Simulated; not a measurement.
## Random alloy of the tetragonal HfO2-TiO2 line, x = 0.0625 (96 atoms): from LDA to hybrid functionals

Wanted: a ladder of functionals for random alloy of the tetragonal HfO2-TiO2 line, x = 0.0625 (96 atoms) at one geometry.

Program: an electronic-structure code. Level of theory: Kohn-Sham DFT, PBE, PAW (set soft_2), plane waves. Results are calculated unless marked as measured.

## Step 1: The structure

The cell holds 96 atoms: 30 Hf, 64 O and 2 Ti. Cell: a = 10.122 Å, b = 10.122 Å, c = 10.427 Å, α = 90.0°, β = 90.0°, γ = 90.0°. It derives from HfO2 (tetragonal HfO2-TiO2) and TiO2, repeated 2×2×2. Tetragonal HfO2-TiO2: 96 atoms, 2 of 32 Hf sites given to Ti at random, cell and internal coordinates interpolated linearly between the end members (Vegard's rule); not relaxed, displaced by a Gaussian of 0.02 Å. Lattice constants are starting values near those of PBE.

Before any run, some limits are plain. The host structure and its lattice constant were typed by rule, without a check against the phase diagram. Sampling is at Γ alone, for a cell whose shortest periodic width is 10 Å. No spin–orbit coupling is included, so levels derived from the heavy atoms are approximate.

## Step 2: Plane-wave single point

The first run fixes the reference, at a cutoff of 420 eV.

Input file input.yaml:

```yaml
crystal:
  lattice:
    - [10.12207, 0.0, 0.0]
    - [0.0, 10.12207, 0.0]
    - [0.0, 0.0, 10.42705]
  atoms:
    - { symbol: Hf, position: [0.25321, 0.37379, 0.12399] }
    - { symbol: Hf, position: [0.24788, 0.12671, 0.37059] }
    - { symbol: O, position: [0.12845, 0.9985, 0.02561] }
    - { symbol: O, position: [0.12451, 0.00289, 0.27105] }
    - { symbol: O, position: [0.37436, 0.99924, 0.47717] }
    - { symbol: O, position: [0.37283, 0.99966, 0.22332] }
    - { symbol: Hf, position: [8.0e-05, 0.12615, 0.12289] }
    - { symbol: Hf, position: [0.00226, 0.37678, 0.37596] }
    - { symbol: O, position: [0.37678, 0.24865, 0.02476] }
    - { symbol: O, position: [0.37315, 0.24947, 0.27602] }
    - { symbol: O, position: [0.12363, 0.24922, 0.47368] }
    - { symbol: O, position: [0.12333, 0.24867, 0.22498] }
    - { symbol: Ti, position: [0.24779, 0.37546, 0.62818] }
    - { symbol: Hf, position: [0.25147, 0.12462, 0.8733] }
    - { symbol: O, position: [0.12352, 0.00334, 0.5251] }
    - { symbol: O, position: [0.12374, 0.00038, 0.77903] }
    - { symbol: O, position: [0.37524, 0.00122, 0.97558] }
    - { symbol: O, position: [0.3743, 0.99774, 0.72433] }
    - { symbol: Hf, position: [0.99959, 0.12616, 0.62661] }
    - { symbol: Hf, position: [0.00184, 0.37556, 0.8767] }
    - { symbol: O, position: [0.37351, 0.25248, 0.52598] }
    - { symbol: O, position: [0.37441, 0.25097, 0.77486] }
    - { symbol: O, position: [0.12724, 0.253, 0.97919] }
    - { symbol: O, position: [0.12224, 0.24715, 0.72403] }
    - { symbol: Hf, position: [0.25032, 0.87673, 0.12561] }
    - { symbol: Hf, position: [0.246, 0.62439, 0.37659] }
    - { symbol: O, position: [0.12545, 0.50151, 0.02457] }
    - { symbol: O, position: [0.1246, 0.50037, 0.27579] }
    - { symbol: O, position: [0.37539, 0.50024, 0.47371] }
    - { symbol: O, position: [0.37575, 0.50024, 0.22717] }
    - { symbol: Hf, position: [0.00237, 0.62537, 0.12428] }
    - { symbol: Hf, position: [0.99874, 0.87584, 0.37515] }
    - { symbol: O, position: [0.37432, 0.75009, 0.02381] }
    - { symbol: O, position: [0.37638, 0.74912, 0.27735] }
    - { symbol: O, position: [0.1258, 0.75117, 0.4729] }
    - { symbol: O, position: [0.12533, 0.75146, 0.22317] }
    - { symbol: Hf, position: [0.24947, 0.87506, 0.62237] }
    - { symbol: Hf, position: [0.25062, 0.62667, 0.87335] }
    - { symbol: O, position: [0.12569, 0.49741, 0.52493] }
    - { symbol: O, position: [0.12181, 0.50222, 0.77578] }
    - { symbol: O, position: [0.37495, 0.49847, 0.97744] }
    - { symbol: O, position: [0.37889, 0.49633, 0.72737] }
    - { symbol: Hf, position: [0.00322, 0.62567, 0.6227] }
    - { symbol: Hf, position: [0.00171, 0.87464, 0.87384] }
    - { symbol: O, position: [0.37257, 0.75109, 0.52652] }
    - { symbol: O, position: [0.37377, 0.75103, 0.77281] }
    - { symbol: O, position: [0.12658, 0.75009, 0.97464] }
    - { symbol: O, position: [0.1248, 0.75172, 0.72644] }
    - { symbol: Hf, position: [0.75105, 0.37527, 0.12515] }
    - { symbol: Hf, position: [0.75122, 0.12546, 0.37631] }
    - { symbol: O, position: [0.62439, 0.99519, 0.02699] }
    - { symbol: O, position: [0.62932, 0.00087, 0.27481] }
    - { symbol: O, position: [0.87473, 0.99976, 0.47503] }
    - { symbol: O, position: [0.87278, 0.99898, 0.22309] }
    - { symbol: Hf, position: [0.50049, 0.12441, 0.12595] }
    - { symbol: Hf, position: [0.49965, 0.37695, 0.37541] }
    - { symbol: O, position: [0.87933, 0.24625, 0.02376] }
    - { symbol: O, position: [0.87678, 0.255, 0.27452] }
    - { symbol: O, position: [0.62509, 0.24955, 0.47755] }
    - { symbol: O, position: [0.62443, 0.25134, 0.22439] }
    - { symbol: Hf, position: [0.74749, 0.37562, 0.62597] }
    - { symbol: Hf, position: [0.75256, 0.12478, 0.87382] }
    - { symbol: O, position: [0.62611, 0.00048, 0.52554] }
    - { symbol: O, position: [0.62486, 0.00229, 0.77571] }
    - { symbol: O, position: [0.87876, 0.0022, 0.97626] }
    - { symbol: O, position: [0.87178, 0.00119, 0.72581] }
    - { symbol: Hf, position: [0.5016, 0.12706, 0.62423] }
    - { symbol: Hf, position: [0.50163, 0.37389, 0.87875] }
    - { symbol: O, position: [0.87237, 0.24652, 0.52183] }
    - { symbol: O, position: [0.87324, 0.24779, 0.77875] }
    - { symbol: O, position: [0.62435, 0.24735, 0.97714] }
    - { symbol: O, position: [0.62384, 0.24756, 0.72668] }
    - { symbol: Hf, position: [0.75123, 0.87414, 0.1277] }
    - { symbol: Hf, position: [0.75026, 0.62819, 0.37596] }
    - { symbol: O, position: [0.62808, 0.50022, 0.02266] }
    - { symbol: O, position: [0.62984, 0.49892, 0.27462] }
    - { symbol: O, position: [0.87362, 0.4996, 0.47547] }
    - { symbol: O, position: [0.8754, 0.50131, 0.22844] }
    [... 12 atom lines left out ...]
    - { symbol: Hf, position: [0.50165, 0.62805, 0.62646] }
    - { symbol: Hf, position: [0.50175, 0.87327, 0.87334] }
    - { symbol: O, position: [0.87215, 0.75243, 0.52451] }
    - { symbol: O, position: [0.87777, 0.74846, 0.77416] }
    - { symbol: O, position: [0.62519, 0.75182, 0.97512] }
    - { symbol: O, position: [0.62542, 0.75003, 0.72534] }
kpoints:
  mp_grid: { grid: [1, 1, 1] }
hamiltonian:
  xc: pbe
scf:
  occupations: { method: gaussian, width: 0.025 }
output:
  forces: true
  stress: true
  populations: true
  dos:
    method: { smearing: { sigma: 0.08 } }
    de: 0.1
    projected: { site_lists: { Hf: [Hf], O: [O], Ti: [Ti] } }
  eigenvalues: true
  write_density: true
  write_potential: true
  volumetric_format: npy
```

Started as:

```
dft run input.yaml --threads 4 --pin off --max-ram 8192MiB --backend cpu --events-out ev --progress --plain --runs-dir out
```

Numbers of over 12 decimals in the logs are rounded to 6 here.

The program printed:

```text
Engine: dft, aarch64-unknown-linux-gnu
Pseudopotentials: kind: paw
Pseudopotential: Hf, paw, valence charge 26, recommended cutoff 420 eV (normal), Hf.paw
Pseudopotential: O, paw, valence charge 6, recommended cutoff 420 eV (normal), O.paw
Pseudopotential: Ti, paw, valence charge 12, recommended cutoff 420 eV (normal), Ti.paw
[... 5 lines on functional and potentials left out ...]
Crystal: 96 atoms, lattice volume = 1068.317 Å³
Basis set: ecut = 420 eV, 20911 PW (Γ), exchange–correlation on 144×144×144 points (8 copies of the dense FFT grid, shifted against one another)
Bands: 713, of which v1, the nominal top of the filled ones, is band 594 counted from 1 (593 counted from 0)
Symmetry: 1 space group operations
Space group: P1 (ITA 1), of the structure as read, at distance tolerance 1.0e-4 Å
k-points: 1
[... 7 lines on functional and potentials left out ...]
Initial density: superposition of atomic densities (neutral atoms: chi_scale 0, normalization atom), corrected by the library's trained network
Initial wavefunctions: pseudopotential atomic-orbital guess
Functional: x = pbe(κ = 0.804, μ = 0.219515), c = pbe(β = 0.066725)
SCF iter   1: F=—  HF=-513118.951644 eV  |F-HF|=—  |Δ(HF+E_count)|=         —  Δρ=4.37e-3  dr2=2.49e-1  ethr=1.77e-3  ⟨swp⟩=5.0  Hψ=2171  notcnv=0  defer=51
preconditioner: auto → Resta (q_TF=auto, 2.777 Å⁻¹)  ε∞=5.6  [insulator: Δε(μ)=2.506 eV  Ē_g=17.832 eV  σ=0.025 eV  W_gap=1.00  n_scr=388 (ndim 8)  ℏωp=38.1 eV  f_vac=0.058  D(μ)=0.00/eV (n_scr^D=0)  ε∞_Penn≈5.6]
SCF iter   2: F=—  HF=-513118.931456 eV  |F-HF|=—  |Δ(HF+E_count)|=   2.02e-2  Δρ=2.44e-3  dr2=4.37e-2  ethr=2.09e-5  ⟨swp⟩=3.0  Hψ=1391  notcnv=0  defer=115
SCF iter   3: F=—  HF=-513118.930282 eV  |F-HF|=—  |Δ(HF+E_count)|=   1.17e-3  Δρ=1.39e-3  dr2=2.05e-2  ethr=3.68e-6  ⟨swp⟩=2.0  Hψ=1166  notcnv=0  defer=115
SCF iter   4: F=—  HF=-513118.929573 eV  |F-HF|=—  |Δ(HF+E_count)|=   7.09e-4  Δρ=5.07e-4  dr2=3.72e-3  ethr=1.72e-6  ⟨swp⟩=2.0  Hψ=1166  notcnv=0  defer=115
SCF iter   5: F=—  HF=-513118.929328 eV  |F-HF|=—  |Δ(HF+E_count)|=   2.45e-4  Δρ=1.98e-4  dr2=3.76e-4  ethr=3.13e-7  ⟨swp⟩=2.0  Hψ=1166  notcnv=0  defer=115
SCF iter   6: F=—  HF=-513118.929349 eV  |F-HF|=—  |Δ(HF+E_count)|=   2.12e-5  Δρ=9.99e-5  dr2=9.71e-5  ethr=3.16e-8  ⟨swp⟩=2.0  Hψ=1064  notcnv=0  defer=115
SCF iter   7: F=—  HF=-513118.929731 eV  |F-HF|=—  |Δ(HF+E_count)|=   3.82e-4  Δρ=2.79e-5  dr2=8.68e-6  ethr=8.17e-9  ⟨swp⟩=2.0  Hψ=1157  notcnv=0  defer=115
SCF iter   8: F=—  HF=-513118.929739 eV  |F-HF|=—  |Δ(HF+E_count)|=   7.49e-6  Δρ=1.63e-5  dr2=2.90e-6  ethr=7.30e-10  ⟨swp⟩=2.0  Hψ=1191  notcnv=0  defer=115
SCF iter   9: F=—  HF=-513118.929740 eV  |F-HF|=—  |Δ(HF+E_count)|=   1.45e-6  Δρ=1.04e-5  dr2=1.45e-6  ethr=2.44e-10  ⟨swp⟩=2.0  Hψ=1190  notcnv=0  defer=115
SCF iter  10: F=—  HF=-513118.929740 eV  |F-HF|=—  |Δ(HF+E_count)|=   1.75e-8  Δρ=3.87e-6  dr2=1.99e-7  ethr=1.22e-10  ⟨swp⟩=2.0  Hψ=1162  notcnv=0  defer=115
SCF iter  11: F=-513118.929740 eV  HF=-513118.929740 eV  |F-HF|=1.85e-8  |Δ(HF+E_count)|=   4.00e-8  Δρ=1.64e-6  dr2=2.53e-8  ethr=8.42e-12  ⟨swp⟩=15.0  Hψ=5416  notcnv=0
SCF 1 converged in 11 iterations: F = -513118.929740 eV  dr2 = 2.53e-8
  greatest PAW one-centre occupation: 0.999 electrons in one spin orbital (limit 2), on the Ti atom at site 85 (counted from 0), in its partial waves of l = 0
SCF converged after 11 iterations
Free energy (F): -513118.929740 eV
Harris-Foulkes:  -513118.929740 eV  (|F-HF|=1.85e-8)
Internal energy: -513118.929740 eV  (E = F + TS)
E sigma→0 (E₀):  -513118.929740 eV
Fermi energy:    15.694504 eV
--- Per-component energies (eV) ---
  E_band       = 438.357127
  E_kinetic    = 24403.554119
  E_local      = -181390.168674  (includes V_loc(G=0)·N_el)
  E_nonlocal   = -34211.364697
  E_hartree    = 82878.239019
  E_xc         = -13926.613765
  E_vxc        = -14269.104344  (∫ρ·V_xc dr)
  E_paw        = -220016.436836  (= ΣΔE_a)
  E_vpaw       = 40148.812620  (= ΣTr[D̂ρ^β])
  E_aug_tail   = 0.160478  (compensation charges beyond the density's cutoff)
  E_ewald      = -170856.299385
  E_smearing   = -0.000000  (= −TS)
  E_closure    = -0.000000  (closes the sum)
  Σ components = -513118.929740   (vs F -513118.929740, Δ=0.00e0)
--- Forces (eV/Å), atoms counted from 1 ---
  atom   1  Hf    -0.47364010    -0.04772499     0.13842818
  atom   2  Hf    -0.09912648    -0.24554279     0.77515155
  atom   3  O     -0.39950355     0.43735882    -0.04623354
  atom   4  O     -0.30637757    -0.56501994     0.66417255
  atom   5  O      0.00045298     0.15930481    -0.69078561
  atom   6  O      0.50508103     0.21311085     0.37758863
  atom   7  Hf     0.22299470    -0.69134430     0.28588468
  atom   8  Hf    -0.67951594    -0.30247119    -0.10731239
  atom   9  O     -0.07897541     0.23576515     0.20143286
  atom  10  O      0.35899107     0.31646004    -0.16070969
  atom  11  O      0.19201186     0.17106821     0.26602568
  atom  12  O      0.60980396     0.52994271    -0.09166374
  atom  13  Ti     0.74310926    -0.34763830    -0.26074080
  atom  14  Hf     0.12312027    -0.07853057     0.43874942
[...]
atom  95  O      0.98755487    -1.43015726    -1.01005482
  atom  96  O      0.08286437     0.10537719     0.46525358
  max |Σ_I F_I| component: 2.10e-5 eV/Å
--- Stress (GPa, compression-positive) ---
        2.721451       0.308233       0.352028
        0.308233       2.822800       0.117284
        0.352028       0.117284       1.873123
  P = ⅓ Tr σ = 2.4725 GPa (24.725 kbar)
--- Band table (eV) ---
  k-point 0: bands = ["-45.9875", "-45.9658", "-45.9554", "-45.9495", [... 697 levels ...], "22.8175", "22.8846", "22.8908", "22.9168", "22.9647", "23.0028", "23.0277", "23.0873", "23.1156", "23.1861", "23.2086", "23.2665"]
--- Löwdin populations: 96 sites ---
  site symbol       q [e]
     0     Hf     24.5444
     1     Hf     24.5521
     2      O      6.6751
[...]
95      O      6.6693
  spilling = 0.002539 (of n_electrons = 1188.000000)
```

Run time: 41 s. Hardware: 4 threads of Arm Neoverse V2, shared host; peak memory 2.1 GiB; 2.7 min of CPU time.

In the SCF lines HF is the Harris–Foulkes energy and dr2 the Hartree energy of the density residual, in eV; the loop may stop once dr2 is under the threshold and the program's other checks hold. Hψ counts applications of the Hamiltonian.

The run gave:

| Property | Result |
| --- | --- |
| free energy | -513118.9297 eV |
| free energy per atom | -5344.9889 eV/atom |
| SCF cycles | 11 |
| pressure | 2.472 GPa |
| r.m.s. force component | 0.4614 eV/Å |
| longest force | 2.123 eV/Å |
| Fermi energy | 15.69 eV |
| gap (highest filled to lowest empty level) | 2.27 eV |
| spilling of the projection | 0.002539 |

The r.m.s. force component of 0.46 eV/Å and the pressure of 2.5 GPa set the scale for the differences below.

[end of part 1 of 3]

[Logs are printed without paths, hosts, clocks, repeated set-up lines and the standing remarks that a program may print on its own settings, such as how far it seeks lower states.]

[Hosts, paths, dates, database ids (printed as entryN), source tags and the programs' standing remarks are cut or masked in the printed files.]
